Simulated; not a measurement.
# Quasiparticle gap of Ga2S3 (alpha (ferroelectric) quintuple layer), part 2 of 2

How far does one-shot GW move the PBE gap of Ga2S3 (alpha (ferroelectric) quintuple layer)?

PBE, then G0W0 on it, plane waves, PAW. Known limits of the many-body steps: not at the basis limit; coarse mesh for a sheet; no spin-orbit coupling.

So far. Step 2 (Bands along the symmetry lines): The gap is indirect, with the least direct gap 0.20 eV higher. Step 3 (G0W0 on the 6×6×1 mesh): The gap on the mesh goes from 1.65 eV to 3.02 eV, a correction of +1.37 eV. Between the two edge states, bare exchange in place of the xc potential would open the gap by 6.71 eV, and correlation takes back 5.34 eV.

### 3. G0W0 on the 6×6×1 mesh (continued)

Level of this step: G0W0 on PBE, plane waves, PAW; PAW set soft_1.

Limits: finite bands, cutoff and mesh; coarse mesh for a sheet; no spin-orbit coupling. v1 is the top filled band, c1 the lowest empty one. Levels before and after the correction, in eV, zero at the valence-band top of each column:

|  | conduction bottom | valence top |
| --- | --- | --- |
| Kohn-Sham | 1.65 | 0.00 |
| G0W0 | 3.02 | 0.00 |

|  | level | occupation | energy (eV) |
| --- | --- | --- | --- |
| Kohn-Sham | Γ v2-v1 | 2 | -0.197 |
| Kohn-Sham | Γ c1 | 0 | 1.646 |
| Kohn-Sham | Γ c2 | 0 | 2.914 |
| Kohn-Sham | (0 0.167 0) v2 | 2 | -0.706 |
| Kohn-Sham | (0 0.167 0) v1 | 2 | 0.000 |
| Kohn-Sham | (0 0.167 0) c1 | 0 | 2.551 |
| Kohn-Sham | (0 0.167 0) c2 | 0 | 3.395 |
| G0W0 | Γ v2-v1 | 2 | -0.222 |
| G0W0 | Γ c1 | 0 | 3.015 |
| G0W0 | Γ c2 | 0 | 4.316 |
| G0W0 | (0 0.167 0) v2 | 2 | -0.789 |
| G0W0 | (0 0.167 0) v1 | 2 | 0.000 |
| G0W0 | (0 0.167 0) c1 | 0 | 4.016 |
| G0W0 | (0 0.167 0) c2 | 0 | 4.798 |

How the two edges are built up, in eV (the quasiparticle level is the starting level plus Σx plus Σc less Vxc):

| run | edge | start | Σx | Σc | Vxc | Z | QP |
| --- | --- | --- | --- | --- | --- | --- | --- |
| G0W0 | valence top | -6.12 | -18.68 | 2.08 | -16.06 | 0.74 | -6.66 |
| G0W0 | conduction bottom | -4.47 | -10.23 | -3.26 | -14.32 | 0.78 | -3.64 |

### 4. What spin-orbit coupling does to the gap

Spin-orbit coupling can split or shift the edges; a non-collinear run measures by how much.

This step: DFT, PBE with spin-orbit coupling, plane waves, PAW; PAW set soft_1.

File input.yaml:

```yaml
crystal:
  lattice:
    - [3.6458057, 0.0, 0.0]
    - [-1.82290285, 3.1573603534, 0.0]
    - [0.0, 0.0, 35.1]
  atoms:
    - { symbol: S, position: [0.0, 0.0, 0.5847783428] }
    - { symbol: Ga, position: [0.3333333333, 0.6666666667, 0.5548184617] }
    - { symbol: S, position: [0.3333333333, 0.6666666667, 0.4916661319] }
    - { symbol: Ga, position: [0.6666666667, 0.3333333333, 0.4476090537] }
    - { symbol: S, position: [0.0, 0.0, 0.4152216572] }
  periodic: [true, true, false]
kpoints:
  mp_grid: { grid: [9, 9, 1] }
  band_path:
    path:
      - [0, 0, 0]
      - [0.5, 0, 0]
      - [0.3333333333333, 0.3333333333333, 0]
      - [0, 0, 0]
    npoints: 10
hamiltonian:
  xc: pbe
  pseudopotentials: { kind: paw_fr, paw: { folder: soft_1 } }
scf:
  occupations: { method: fixed }
  n_extra_bands: 10
magnetization:
  noncollinear: true
  spin_orbit: true
output:
  eigenvalues: true
```

On the command line:

```
$ dft run input.yaml --threads 4 --pin off --max-ram 17510MiB --backend cpu --events-out ev --progress --plain --runs-dir out
```

Numbers of over 12 decimals in the logs are rounded to 6 here.

Output:

```text
[...]
non-collinear run that drives no moment, with spin-orbit: no starting moment large enough to seed its density (crystal.atoms[].spin), no starting occupations that ask for one, no magnetisation constraint and no magnetic field, so the semilocal B_xc is pinned to zero
Crystal: 5 atoms, lattice volume = 404.040 Å³
Basis set: ecut = 420 eV, 7797 PW (Γ)
Bands: 54, of which v1, the nominal top of the filled ones, is band 44 counted from 1 (43 counted from 0)
Symmetry: 6 space group operations + 6 with time reversal
[...]
k-points: 12 of 81 (time reversal used)
Projection manifold: j_resolved (fully-relativistic pseudo-atomic orbitals)
[...]
SCF iter   1: F=—  HF=-10276.272819 eV  |F-HF|=—  |Δ(HF+E_count)|=         —  Δρ=2.49e-2  dr2=3.42e0  dr2_m=0.00e0 (ungated)  ethr=3.10e-3  |M|=0.00e0 ∫|m|=0.00e0 μB  |m|>n=0.0e0 m-floor=0.0e0 τ_xc=0.0e0  β_m=0.30  ⟨swp⟩=8.1  Hψ=3767  notcnv=0  defer=72
[...]
spin=Noncollinear: Resta preconditioning applied to the charge; magnetization (m_x, m_y, m_z) channels mix plain (no charge-response kernel on spin).
SCF iter   2: F=—  HF=-10275.572856 eV  |F-HF|=—  |Δ(HF+E_count)|=   7.00e-1  Δρ=1.60e-2  dr2=9.06e-1  dr2_m=0.00e0 (ungated)  ethr=3.10e-3  |M|=0.00e0 ∫|m|=0.00e0 μB  |m|>n=0.0e0 m-floor=0.0e0 τ_xc=0.0e0  β_m=0.39  ⟨swp⟩=4.8  Hψ=1426  notcnv=0  defer=72
[...]
SCF iter  11: F=-10275.426077 eV  HF=-10275.426077 eV  |F-HF|=1.01e-8  |Δ(HF+E_count)|=   1.69e-8  Δρ=1.41e-6  dr2=2.35e-8  dr2_m=0.00e0 (ungated)  ethr=2.27e-10  |M|=0.00e0 ∫|m|=0.00e0 μB  |m|>n=0.0e0 m-floor=0.0e0 τ_xc=0.0e0  ⟨swp⟩=3.7  Hψ=1765  notcnv=0
SCF 1 converged in 11 iterations: F = -10275.426077 eV  dr2 = 2.35e-8
[...]
SCF converged after 11 iterations
Magnetization: |M| = 0.0000 μB,  M = (+0.0000, +0.0000, +0.0000) μB
Absolute magnetization: 0.0000 μB (∫|m|)
  site 0: m = (+0.0000, +0.0000, +0.0000) μB, |m| = 0.0000 μB  (R = 0.97 Å)
  site 1: m = (+0.0000, +0.0000, +0.0000) μB, |m| = 0.0000 μB  (R = 0.91 Å)
  site 2: m = (+0.0000, +0.0000, +0.0000) μB, |m| = 0.0000 μB  (R = 0.91 Å)
  site 3: m = (+0.0000, +0.0000, +0.0000) μB, |m| = 0.0000 μB  (R = 0.99 Å)
  site 4: m = (+0.0000, +0.0000, +0.0000) μB, |m| = 0.0000 μB  (R = 0.99 Å)
Free energy (F): -10275.426077 eV
[...]
Internal energy: -10275.426077 eV  (E = F + TS)
E sigma→0 (E₀):  -10275.426077 eV
Fermi energy:    -6.140944 eV
[...]
--- Band table (eV; the first three rows and the last of 12) ---
  k-point 0: bands = [... 40 lower, -6.3494, -6.3494, -6.2914, -6.2914, -4.4767, -4.4767, -3.2089, -3.2089, ... 6 higher]
  k-point 1: bands = [... 40 lower, -6.6058, -6.5924, -6.1411, -6.1409, -3.8858, -3.8800, -2.7759, -2.7558, ... 6 higher]
  k-point 2: bands = [... 40 lower, -6.9189, -6.8951, -6.1502, -6.1501, -3.5587, -3.5520, -2.9125, -2.9047, ... 6 higher]
  k-point 11: bands = [... 40 lower, -7.9829, -7.9624, -6.4748, -6.4607, -3.5420, -3.5355, -2.8441, -2.8248, ... 6 higher]
  ° read free of the cell's end (the report's vacuum.weakly_bound_levels)
```

Run time: 62 s. Hardware: 4 threads of Arm Neoverse V2, shared host; peak memory 1.9 GiB; 4 min of CPU time.

Numbers from this step:

```yaml
filled_bands: 44
gap: 1.646 eV
valence_top_at: k = (0.150, 0.000, 0.000)
conduction_bottom_at: Γ
least_direct_gap: 1.815 eV
cell_height: 35.1 Å
thickness_between_outer_atoms: 5.951 Å
ionisation_potential_top_face: 5.428 eV
electron_affinity_top_face: 3.782 eV
```

The gap is that of PBE.

With spin-orbit coupling the PBE gap goes from 1.646 eV to 1.646 eV, a change no larger than that of the mesh.

### 5. Summary of results

```
PBE gap                    : 1.65 eV, indirect
G0W0 gap on the mesh       : 3.02 eV, from k = (0.000, 0.167, 0.000) to k = Γ
with the spin-orbit change : 3.02 eV
GW settings                : 6×6×1 mesh, 480 empty bands, screening to 65 eV, PAW set soft_1 files
known limits               : not at the basis limit; coarse mesh for a sheet
```

What this shows: G0W0 changes the gap by +1.37 eV, from 1.65 eV to 3.02 eV on the mesh: the valence edge shifts by −0.54 eV and the conduction edge by +0.83 eV on the run's own scale; in a sheet such absolute shifts are far from their band limit. Z is 0.74 and 0.78 at the edges, as usual for well-defined quasiparticles. The GW step took 5.7 min, about 49 times the 7 s of the PBE step. The run is at finite bands, cutoff and mesh; with a second rung (502 bands and 65 eV gave 3.02 eV, 905 bands and 97.5 eV 3.03 eV), a line in one over the bands estimates the limit at 3.05 eV on this mesh. The mesh in the plane is coarse for a sheet; gap and any exciton binding can still move on denser ones.

[Paths, hosts, dates, memory and timing lines, banners, echoed tables and standing remarks are left out of the program output.]

[Logs are printed without paths, hosts, clocks, repeated set-up lines and the standing remarks that a program may print on its own settings, such as how far it seeks lower states.]

[Runs of the session that timed out or met a known fault of the program may be left out.]

[Cells called generated may have been cut or substituted from an entry of the Crystallography Open Database or the Materials Project.]

[Hosts, paths, dates, database ids (printed as entryN), source tags and the programs' standing remarks are cut or masked in the printed files.]
